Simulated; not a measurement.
**Pd(100) / 4 layers Rh(100) / Pd(100): conductance against the plane-wave cutoff**

Wanted: the least effort in the plane-wave cutoff that serves for the transmission of Pd(100) / 4 layers Rh(100) / Pd(100).

Main program and level: unnamed code; plane-wave DFT, PBE, PAW files; ballistic transport by layer matching (Landauer), zero bias.

**1. Starting point**

The cell holds 12 atoms: 8 Pd and 4 Rh. Cell: a = 2.751 Å, b = 2.751 Å, c = 22.830 Å, α = 90.0°, β = 90.0°, γ = 90.0°. It derives from Pd and Rh. Regions: lead, 8 atoms (8 Pd); films, 4 atoms (4 Rh). The structure is stacked along c, and the current runs across the ab planes.

**2. Rung 1**

This rung of a ladder sets the plane-wave cutoff to 150 eV, coarser than advised. Energies from -0.27 to 0.27 eV in steps of 0.036 eV cover the slope of the Fermi function at 300 K, so the program can form a conductance.

File input.yaml:

```yaml
crystal:
  lattice:
    - [2.7505039575, 0.0, 0.0]
    - [0.0, 2.7505039575, 0.0]
    - [0.0, 0.0, 22.8301086254]
  atoms:
    - { symbol: Pd, position: [0.0, 0.0, 0.0425950667] }
    - { symbol: Pd, position: [0.5, 0.5, 0.1277852001] }
    - { symbol: Pd, position: [0.0, 0.0, 0.2129753336] }
    - { symbol: Pd, position: [0.5, 0.5, 0.298165467] }
    - { symbol: Rh, position: [0.0, 0.0, 0.3805704003] }
    - { symbol: Rh, position: [0.5, 0.5, 0.4601901334] }
    - { symbol: Rh, position: [0.0, 0.0, 0.5398098666] }
    - { symbol: Rh, position: [0.5, 0.5, 0.6194295997] }
    - { symbol: Pd, position: [0.0, 0.0, 0.701834533] }
    - { symbol: Pd, position: [0.5, 0.5, 0.7870246664] }
    - { symbol: Pd, position: [0.0, 0.0, 0.8722147999] }
    - { symbol: Pd, position: [0.5, 0.5, 0.9574049333] }
kpoints:
  mp_grid: { grid: [11, 11, 2] }
hamiltonian:
  xc: pbe
scf:
  occupations: { method: fermi_dirac, width: 0.1 }
output:
  transmission:
    leads: [[0, 1]]
    kmesh: [18, 18]
    e_range: [-0.27, 0.27]
    de: 0.036
basis:
  ecutwfc: 150
```

The run is started by

```
$ dft run input.yaml --threads 4 --pin off --max-ram 8192MiB --backend cpu --events-out ev --progress --plain --runs-dir out
```

Numbers of over 12 decimals in the logs are rounded to 6 here.

The program printed:

```text
Warning: basis.ecutwfc = 150 eV is below the records' recommended 420 eV, and the density's cutoff is lower with it unless basis.ecutrho_ratio is high enough to keep the records' density cutoff: compare with a run at a higher cutoff
Engine: dft, aarch64-unknown-linux-gnu
Pseudopotentials: kind: paw
Pseudopotential: Pd, paw, valence charge 18, recommended cutoff 420 eV (normal), Pd.paw
Pseudopotential: Rh, paw, valence charge 17, recommended cutoff 420 eV (normal), Rh.paw
Functional definition: PBE
  parameter kappa = 0.804
  parameter beta = 0.066725
  exchange = pbe_x(kappa = kappa, mu = beta*pi^2/3)
  correlation = pbe_c(beta = beta)
Crystal: 12 atoms, lattice volume = 172.716 Å³
Basis set: ecut = 150 eV, 713 PW (Γ)
Bands: 128, of which v1, the nominal top of the filled ones, is band 106 counted from 1 (105 counted from 0)
Symmetry: 16 space group operations
Space group: P4/nmm (ITA 129), of the structure as read, at distance tolerance 5.6e-5 Å
k-points: 42 of 242
Non-local potential: Pd, projectors of the file, l = 0: 2, l = 1: 2, l = 2: 2, l = 3: 1
Non-local potential: Rh, projectors of the file, l = 0: 3, l = 1: 2, l = 2: 2, l = 3: 1
PAW form: soft (Blöchl's): semilocal exchange-correlation on the pseudo side does not see the compensation charge
PAW one-centre angular grid: Pd, 590 points (default); XC on 64 Gauss nodes
PAW one-centre angular grid: Rh, 590 points (default); XC on 64 Gauss nodes
Initial density: superposition of atomic densities (neutral atoms: chi_scale 0, normalization atom), corrected by the library's trained network
Initial wavefunctions: pseudopotential atomic-orbital guess
Functional: x = pbe(κ = 0.804, μ = 0.219515), c = pbe(β = 0.066725)
SCF iter   1: F=—  HF=-80878.408437 eV  |F-HF|=—  |Δ(HF+E_count)|=         —  Δρ=5.30e-1  dr2=3.34e2  ethr=1.77e-3  ⟨swp⟩=4.8  Hψ=16840  notcnv=0  defer=78
preconditioner: auto → Kerker (q_TF=auto, 2.823 Å⁻¹)  [metal: Δε(μ)=0.001 eV  Ē_g=9.046 eV  σ=0.100 eV  W_gap=0.00  n_scr=72 (ndim 8)  ℏωp=30.4 eV  f_vac=0.000  D(μ)=13.73/eV (n_scr^D=178)]
SCF iter   2: F=—  HF=-80770.424577 eV  |F-HF|=—  |Δ(HF+E_count)|=    1.08e2  Δρ=2.94e-1  dr2=1.52e2  ethr=1.77e-3  ⟨swp⟩=3.0  Hψ=12516  notcnv=0  defer=321
SCF iter   3: F=—  HF=-80726.965322 eV  |F-HF|=—  |Δ(HF+E_count)|=    4.35e1  Δρ=3.97e-2  dr2=4.16e1  ethr=1.77e-3  ⟨swp⟩=3.0  Hψ=13145  notcnv=0  defer=358
SCF iter   4: F=—  HF=-80726.728454 eV  |F-HF|=—  |Δ(HF+E_count)|=   2.37e-1  Δρ=9.73e-3  dr2=6.20e0  ethr=1.77e-3  ⟨swp⟩=2.0  Hψ=8330  notcnv=0  defer=374
SCF iter   5: F=—  HF=-80726.689558 eV  |F-HF|=—  |Δ(HF+E_count)|=   3.89e-2  Δρ=2.98e-3  dr2=6.38e-2  ethr=1.77e-3  ⟨swp⟩=1.0  Hψ=5161  notcnv=0  defer=379
SCF iter   6: F=—  HF=-80726.686969 eV  |F-HF|=—  |Δ(HF+E_count)|=   2.59e-3  Δρ=7.62e-4  dr2=7.17e-3  ethr=3.01e-5  ⟨swp⟩=1.1  Hψ=5410  notcnv=0  defer=406
SCF iter   7: F=—  HF=-80726.686681 eV  |F-HF|=—  |Δ(HF+E_count)|=   2.88e-4  Δρ=1.46e-4  dr2=1.36e-4  ethr=3.38e-6  ⟨swp⟩=1.0  Hψ=4963  notcnv=0  defer=406
SCF iter   8: F=—  HF=-80726.686684 eV  |F-HF|=—  |Δ(HF+E_count)|=   3.03e-6  Δρ=3.52e-5  dr2=2.07e-5  ethr=6.42e-8  ⟨swp⟩=1.8  Hψ=6017  notcnv=0  defer=406
SCF iter   9: F=—  HF=-80726.686691 eV  |F-HF|=—  |Δ(HF+E_count)|=   7.43e-6  Δρ=1.31e-5  dr2=3.83e-6  ethr=9.75e-9  ⟨swp⟩=1.0  Hψ=5079  notcnv=0  defer=407
SCF iter  10: F=—  HF=-80726.686691 eV  |F-HF|=—  |Δ(HF+E_count)|=   1.43e-7  Δρ=4.60e-6  dr2=2.84e-7  ethr=1.81e-9  ⟨swp⟩=1.0  Hψ=4963  notcnv=0  defer=407
SCF iter  11: F=-80726.686691 eV  HF=-80726.686691 eV  |F-HF|=1.76e-8  |Δ(HF+E_count)|=   5.81e-9  Δρ=1.36e-6  dr2=2.00e-8  ethr=4.72e-11  ⟨swp⟩=8.4  Hψ=13748  notcnv=0
SCF 1 converged in 11 iterations: F = -80726.686691 eV  dr2 = 2.00e-8
  greatest PAW one-centre occupation: 1.206 electrons in one spin orbital (limit 2), on the Rh atom at site 7 (counted from 0), in its partial waves of l = 1
transmission: 204 of 2035 steps passed
transmission: 407 of 2035 steps passed
[...]
transmission: 2035 of 2035 steps passed
Second SCF, for the conductance: iteration 1, dr2 7.414e-2 eV
Second SCF, for the conductance: iteration 2, dr2 4.473e-2 eV
Second SCF, for the conductance: iteration 3, dr2 1.678e-3 eV
Second SCF, for the conductance: iteration 4, dr2 3.994e-5 eV
Second SCF, for the conductance: iteration 5, dr2 1.569e-6 eV
Second SCF, for the conductance: iteration 6, dr2 9.475e-8 eV
transmission: 204 of 2035 steps passed
transmission: 407 of 2035 steps passed
[...]
transmission: 2035 of 2035 steps passed
SCF converged after 11 iterations
Free energy (F): -80726.686691 eV
Harris-Foulkes:  -80726.686691 eV  (|F-HF|=1.76e-8)
Internal energy: -80726.359697 eV  (E = F + TS)
E sigma→0 (E₀):  -80726.523194 eV
Entropy (-TS):   -0.326994 eV (-27.250 meV/atom)
Fermi energy:    20.830834 eV
--- Per-component energies (eV) ---
  E_band       = -2093.684533
  E_kinetic    = 7259.388699
  E_local      = -18237.257744  (includes V_loc(G=0)·N_el)
  E_nonlocal   = 1957.106778
  E_hartree    = 6593.892422
  E_xc         = -2456.920863
  E_vxc        = -3095.395079  (∫ρ·V_xc dr)
  E_paw        = -43816.536499  (= ΣΔE_a)
  E_vpaw       = -3165.628078  (= ΣTr[D̂ρ^β])
  E_aug_tail   = 0.315706  (compensation charges beyond the density's cutoff)
  E_ewald      = -32026.348196
  E_smearing   = -0.326994  (= −TS)
  E_closure    = 0.000000  (closes the sum)
  Σ components = -80726.686691   (vs F -80726.686691, Δ=0.00e0)
--- Band table (eV; the first three rows and the last of 42) ---
  k-point 0: bands = [... 102 lower, 20.2511, 20.3957, 20.5341, 20.6324, 20.8571, 21.1977, 21.3028, 22.1281, ... 18 higher]
  k-point 1: bands = [... 102 lower, 20.4212, 20.6173, 20.8770, 21.0117, 21.3006, 21.4519, 21.4640, 21.6276, ... 18 higher]
  k-point 2: bands = [... 102 lower, 20.5605, 20.5993, 20.7689, 21.0525, 21.0534, 21.0894, 21.1516, 21.3187, ... 18 higher]
  k-point 41: bands = [... 102 lower, 21.1253, 21.1493, 21.2451, 21.2515, 21.8292, 21.9795, 25.6765, 26.3355, ... 18 higher]
--- Transmission ---
  basis      : 21 plane waves across, 37 finite elements along
  points     : 55, standing for a mesh of 18 x 18
  filling    : by a second SCF (6 iterations) under fermi_dirac of width 0.025852 eV on a mesh of 18 x 18 x 7, whose Fermi level is 20.873808 eV
  energies   : 16 from -0.270000 to 0.270000 eV about the Fermi level, 0.036000 eV apart; the leads are filled to 0.000000 eV, and channels, transmission and decay are at 0.018000 eV
  crystal 0  : Pd1, at the sites [0, 1], period 1.9449 Å, over 15.56 Å; its Hamiltonian steps by up to 7.0 meV
    offset         : up to 0.0000 Å between an atom of the period and one for which it stands
    filled         : the energies don't show the level at which it is neutral, so that its conductances can be far off (widen output.transmission.e_range or lay more layers, and without a second SCF fill by fermi_dirac at their temperature on more k-points)
    channels       : 7.438272e-1 a spin
    conductance    : 7.6176e14 S/m² at 300 K; may be off by some 0.0 % by where its bands' edges are placed, 9.0 % from the k-mesh
    slowest decay  : 0.2151 /Å at (0.4444, 0.2222)
  junction   : crystal 0 to crystal 0, 0.70 to 21.58 Å
    transmission   : 7.370129e-1 a spin
    conductance    : 7.5343e14 S/m² at 300 K (7.6397e14 on every other point, 7.5351e14 on every other energy)
    error estimate : 0.0 % from the energy spacing and 0.0 % from band edges of the leads and from resonances (wavevectors taken as independent; lower de), 8.6 % from the k-mesh, 0.1 % from the steps of its leads' Hamiltonians or their offsets (lay more layers)
    resistance     : 1.4457e-5 Ω µm² beyond half of each lead's own
```

Wall time 25 s (4 threads of Arm Neoverse V2, shared host); peak memory 1.2 GiB.

Reading the cycles: dr2 is the Hartree energy of the density residual (eV), the measure of convergence; HF is the Harris–Foulkes estimate of the energy, which meets the free energy F at convergence.

The run finished; it serves as a test, and its numbers are not taken as the result.

**3. Rung 2**

This rung of a ladder sets the plane-wave cutoff to 200 eV, coarser than advised.

Edit input.yaml of step 2 so:

```diff
@@ -31,2 +31,2 @@
 basis:
-  ecutwfc: 150
+  ecutwfc: 200
```

The program printed:

```text
[...]
Crystal: 12 atoms, lattice volume = 172.716 Å³
Basis set: ecut = 200 eV, 1097 PW (Γ)
Bands: 128, of which v1, the nominal top of the filled ones, is band 106 counted from 1 (105 counted from 0)
Symmetry: 16 space group operations
[...]
k-points: 42 of 242
[...]
SCF iter   1: F=—  HF=-81266.676239 eV  |F-HF|=—  |Δ(HF+E_count)|=         —  Δρ=1.85e-1  dr2=3.41e1  ethr=1.77e-3  ⟨swp⟩=4.3  Hψ=15416  notcnv=0  defer=48
[...]
SCF iter  10: F=-81253.868447 eV  HF=-81253.868447 eV  |F-HF|=3.15e-8  |Δ(HF+E_count)|=  8.59e-10  Δρ=1.33e-6  dr2=3.28e-8  ethr=4.72e-11  ⟨swp⟩=6.2  Hψ=14466  notcnv=0
SCF 1 converged in 10 iterations: F = -81253.868447 eV  dr2 = 3.28e-8
[...]
transmission: 199 of 1980 steps passed
transmission: 396 of 1980 steps passed
[...]
transmission: 1980 of 1980 steps passed
Second SCF, for the conductance: iteration 1, dr2 2.508e0 eV
Second SCF, for the conductance: iteration 2, dr2 1.060e0 eV
Second SCF, for the conductance: iteration 3, dr2 1.467e-2 eV
Second SCF, for the conductance: iteration 4, dr2 2.966e-3 eV
Second SCF, for the conductance: iteration 5, dr2 1.598e-5 eV
Second SCF, for the conductance: iteration 6, dr2 5.542e-7 eV
Second SCF, for the conductance: iteration 7, dr2 2.377e-7 eV
Second SCF, for the conductance: iteration 8, dr2 1.276e-8 eV
transmission: 199 of 1980 steps passed
transmission: 396 of 1980 steps passed
[...]
transmission: 1980 of 1980 steps passed
SCF converged after 10 iterations
Free energy (F): -81253.868447 eV
[...]
Internal energy: -81253.148454 eV  (E = F + TS)
E sigma→0 (E₀):  -81253.508450 eV
Entropy (-TS):   -0.719994 eV (-59.999 meV/atom)
Fermi energy:    20.454603 eV
[...]
--- Band table (eV; the first three rows and the last of 42) ---
  k-point 0: bands = [... 102 lower, 20.0360, 20.1175, 20.2634, 20.3838, 20.4528, 20.4528, 20.4844, 20.4844, ... 18 higher]
  k-point 1: bands = [... 102 lower, 20.1716, 20.1716, 20.1748, 20.2240, 20.2898, 20.2898, 20.4021, 20.4986, ... 18 higher]
  k-point 2: bands = [... 102 lower, 19.9437, 19.9623, 19.9925, 20.0889, 20.0983, 20.1306, 20.3371, 20.3754, ... 18 higher]
  k-point 41: bands = [... 102 lower, 20.6858, 20.6958, 20.7373, 20.7831, 20.9486, 20.9850, 23.9858, 24.2741, ... 18 higher]
--- Transmission ---
  basis      : 37 plane waves across, 36 finite elements along
  points     : 55, standing for a mesh of 18 x 18
[...]
channels       : 5.833333e-1 a spin
[...]
slowest decay  : 0.0250 /Å at (0.3333, 0.3333)
  junction   : crystal 0 to crystal 0, 0.70 to 21.58 Å
    transmission   : 5.517527e-1 a spin
[...]
resistance     : 8.3718e-5 Ω µm² beyond half of each lead's own
```

Run time: 43 s. Hardware: 4 threads; peak memory 1.7 GiB.

The run finished; it serves as a test, and its numbers are not taken as the result.

**4. Rung 3**

This rung of a ladder sets the plane-wave cutoff to 250 eV, coarser than advised.

Edit input.yaml of step 3 so:

```diff
@@ -31,2 +31,2 @@
 basis:
-  ecutwfc: 200
+  ecutwfc: 250
```

The program printed:

```text
[...]
Crystal: 12 atoms, lattice volume = 172.716 Å³
Basis set: ecut = 250 eV, 1535 PW (Γ)
Bands: 128, of which v1, the nominal top of the filled ones, is band 106 counted from 1 (105 counted from 0)
Symmetry: 16 space group operations
[...]
k-points: 42 of 242
[...]
SCF iter   1: F=—  HF=-81374.298268 eV  |F-HF|=—  |Δ(HF+E_count)|=         —  Δρ=4.85e-2  dr2=5.58e0  ethr=1.77e-3  ⟨swp⟩=4.8  Hψ=16319  notcnv=0  defer=173
[...]
SCF iter   9: F=-81373.671097 eV  HF=-81373.671097 eV  |F-HF|=1.25e-8  |Δ(HF+E_count)|=   3.90e-9  Δρ=1.70e-6  dr2=1.59e-8  ethr=4.72e-11  ⟨swp⟩=7.1  Hψ=13193  notcnv=0
SCF 1 converged in 9 iterations: F = -81373.671097 eV  dr2 = 1.59e-8
[...]
transmission: 209 of 2090 steps passed
transmission: 418 of 2090 steps passed
[...]
transmission: 2090 of 2090 steps passed
SCF converged after 9 iterations
Free energy (F): -81373.671097 eV
[...]
Internal energy: -81373.009944 eV  (E = F + TS)
E sigma→0 (E₀):  -81373.340520 eV
Entropy (-TS):   -0.661153 eV (-55.096 meV/atom)
Fermi energy:    20.704221 eV
[...]
--- Band table (eV; the first three rows and the last of 42) ---
  k-point 0: bands = [... 102 lower, 20.0263, 20.1285, 20.3383, 20.4649, 20.5839, 20.5932, 20.6777, 20.8134, ... 18 higher]
  k-point 1: bands = [... 102 lower, 20.2318, 20.2449, 20.3061, 20.3061, 20.4143, 20.4143, 20.4967, 20.6202, ... 18 higher]
  k-point 2: bands = [... 102 lower, 20.0890, 20.0996, 20.1537, 20.1850, 20.2976, 20.3125, 20.5508, 20.6580, ... 18 higher]
  k-point 41: bands = [... 102 lower, 21.1213, 21.2417, 21.2743, 21.3520, 21.4679, 21.5832, 23.8894, 24.1526, ... 18 higher]
--- Transmission ---
  basis      : 37 plane waves across, 38 finite elements along
  points     : 55, standing for a mesh of 18 x 18
  filling    : by the input's occupations and mesh, since the crystals that have channels conduct as metals do. If one of these is a semiconductor, that mesh has misplaced its level
[...]
filled         : 238.8 meV over the level at which it is neutral
    channels       : 5.956790e-1 a spin
[...]
slowest decay  : 0.0393 /Å at (0.5000, 0.5000)
  junction   : crystal 0 to crystal 0, 0.70 to 21.58 Å
    transmission   : 5.434890e-1 a spin
[...]
resistance     : 3.3172e-4 Ω µm² beyond half of each lead's own
```

The job ended after 18 s (4 threads; peak memory 0.7 GiB).

The run finished; it serves as a test, and its numbers are not taken as the result.

**5. Rung 4**

This rung of a ladder sets the plane-wave cutoff to 300 eV, coarser than advised.

Edit input.yaml of step 4 so:

```diff
@@ -31,2 +31,2 @@
 basis:
-  ecutwfc: 250
+  ecutwfc: 300
```

The program printed:

```text
[...]
Crystal: 12 atoms, lattice volume = 172.716 Å³
Basis set: ecut = 300 eV, 2029 PW (Γ)
Bands: 128, of which v1, the nominal top of the filled ones, is band 106 counted from 1 (105 counted from 0)
Symmetry: 16 space group operations
[...]
k-points: 42 of 242
[...]
SCF iter   1: F=—  HF=-81392.283089 eV  |F-HF|=—  |Δ(HF+E_count)|=         —  Δρ=1.65e-2  dr2=7.90e0  ethr=1.77e-3  ⟨swp⟩=5.1  Hψ=17868  notcnv=0  defer=236
[...]
SCF iter   9: F=-81392.244811 eV  HF=-81392.244811 eV  |F-HF|=3.71e-8  |Δ(HF+E_count)|=   1.86e-9  Δρ=1.87e-6  dr2=3.87e-8  ethr=4.72e-11  ⟨swp⟩=6.3  Hψ=14250  notcnv=0
SCF 1 converged in 9 iterations: F = -81392.244811 eV  dr2 = 3.87e-8
[...]
transmission: 204 of 2035 steps passed
transmission: 407 of 2035 steps passed
[...]
transmission: 2035 of 2035 steps passed
SCF converged after 9 iterations
Free energy (F): -81392.244811 eV
[...]
Internal energy: -81391.555492 eV  (E = F + TS)
E sigma→0 (E₀):  -81391.900151 eV
Entropy (-TS):   -0.689320 eV (-57.443 meV/atom)
Fermi energy:    20.704455 eV
[...]
--- Band table (eV; the first three rows and the last of 42) ---
  k-point 0: bands = [... 102 lower, 20.0834, 20.0834, 20.2891, 20.4109, 20.5315, 20.5465, 20.5842, 20.7438, ... 18 higher]
  k-point 1: bands = [... 102 lower, 20.1812, 20.1963, 20.3755, 20.3755, 20.4457, 20.4767, 20.4767, 20.5599, ... 18 higher]
  k-point 2: bands = [... 102 lower, 20.0748, 20.0985, 20.1599, 20.1667, 20.3092, 20.3218, 20.5791, 20.6488, ... 18 higher]
  k-point 41: bands = [... 102 lower, 21.0196, 21.1872, 21.2082, 21.2578, 21.3967, 21.5092, 23.7031, 23.9891, ... 18 higher]
--- Transmission ---
  basis      : 45 plane waves across, 37 finite elements along
  points     : 55, standing for a mesh of 18 x 18
[...]
filled         : 49.6 meV over the level at which it is neutral
    channels       : 1.336420e0 a spin
[...]
slowest decay  : 0.0477 /Å at (0.5000, 0.2222)
  junction   : crystal 0 to crystal 0, 0.70 to 21.58 Å
    transmission   : 8.296860e-1 a spin
[...]
resistance     : 4.2655e-4 Ω µm² beyond half of each lead's own
```

Wall time 21 s (4 threads); peak memory 0.81 GiB; 76 s of CPU time.

The run finished; it serves as a test, and its numbers are not taken as the result.

**6. Rung 5**

This rung of a ladder sets the plane-wave cutoff to 360 eV, coarser than advised.

Edit input.yaml of step 5 so:

```diff
@@ -31,2 +31,2 @@
 basis:
-  ecutwfc: 300
+  ecutwfc: 360
```

The program printed:

```text
[...]
Crystal: 12 atoms, lattice volume = 172.716 Å³
Basis set: ecut = 360 eV, 2699 PW (Γ)
Bands: 128, of which v1, the nominal top of the filled ones, is band 106 counted from 1 (105 counted from 0)
Symmetry: 16 space group operations
[...]
k-points: 42 of 242
[...]
SCF iter   1: F=—  HF=-81394.302048 eV  |F-HF|=—  |Δ(HF+E_count)|=         —  Δρ=1.39e-2  dr2=7.67e0  ethr=1.77e-3  ⟨swp⟩=5.2  Hψ=18242  notcnv=0  defer=226
[...]
SCF iter   9: F=-81394.269402 eV  HF=-81394.269402 eV  |F-HF|=2.14e-8  |Δ(HF+E_count)|=   1.03e-9  Δρ=1.31e-6  dr2=2.23e-8  ethr=4.72e-11  ⟨swp⟩=2.0  Hψ=9146  notcnv=0
SCF 1 converged in 9 iterations: F = -81394.269402 eV  dr2 = 2.23e-8
[...]
transmission: 218 of 2145 steps passed
transmission: 429 of 2145 steps passed
[...]
transmission: 2145 of 2145 steps passed
SCF converged after 9 iterations
Free energy (F): -81394.269402 eV
[...]
Internal energy: -81393.579167 eV  (E = F + TS)
E sigma→0 (E₀):  -81393.924284 eV
Entropy (-TS):   -0.690235 eV (-57.520 meV/atom)
Fermi energy:    20.718830 eV
[...]
--- Band table (eV; the first three rows and the last of 42) ---
  k-point 0: bands = [... 102 lower, 20.0933, 20.0973, 20.3114, 20.4293, 20.5224, 20.5385, 20.5928, 20.7624, ... 18 higher]
  k-point 1: bands = [... 102 lower, 20.2066, 20.2182, 20.3910, 20.3910, 20.4646, 20.4911, 20.4911, 20.5813, ... 18 higher]
  k-point 2: bands = [... 102 lower, 20.0935, 20.1103, 20.1785, 20.1807, 20.3259, 20.3398, 20.5967, 20.6676, ... 18 higher]
  k-point 41: bands = [... 102 lower, 21.0325, 21.2054, 21.2289, 21.2785, 21.4142, 21.5261, 23.6859, 23.9772, ... 18 higher]
--- Transmission ---
  basis      : 61 plane waves across, 39 finite elements along
  points     : 55, standing for a mesh of 18 x 18
[...]
filled         : 31.2 meV over the level at which it is neutral
    channels       : 1.447531e0 a spin
[...]
slowest decay  : 0.0498 /Å at (0.5000, 0.0000)
  junction   : crystal 0 to crystal 0, 0.70 to 21.58 Å
    transmission   : 8.980944e-1 a spin
[...]
resistance     : 4.3132e-4 Ω µm² beyond half of each lead's own
```

It took 29 s on 4 threads; peak memory 0.92 GiB.

The run finished; it serves as a test, and its numbers are not taken as the result.

(Continued in part 2 of 2.)

[Logs are printed without paths, hosts, clocks, repeated set-up lines and the standing remarks that a program may print on its own settings, such as how far it seeks lower states.]

[Hosts, paths, dates, database ids (printed as entryN), source tags and the programs' standing remarks are cut or masked in the printed files.]
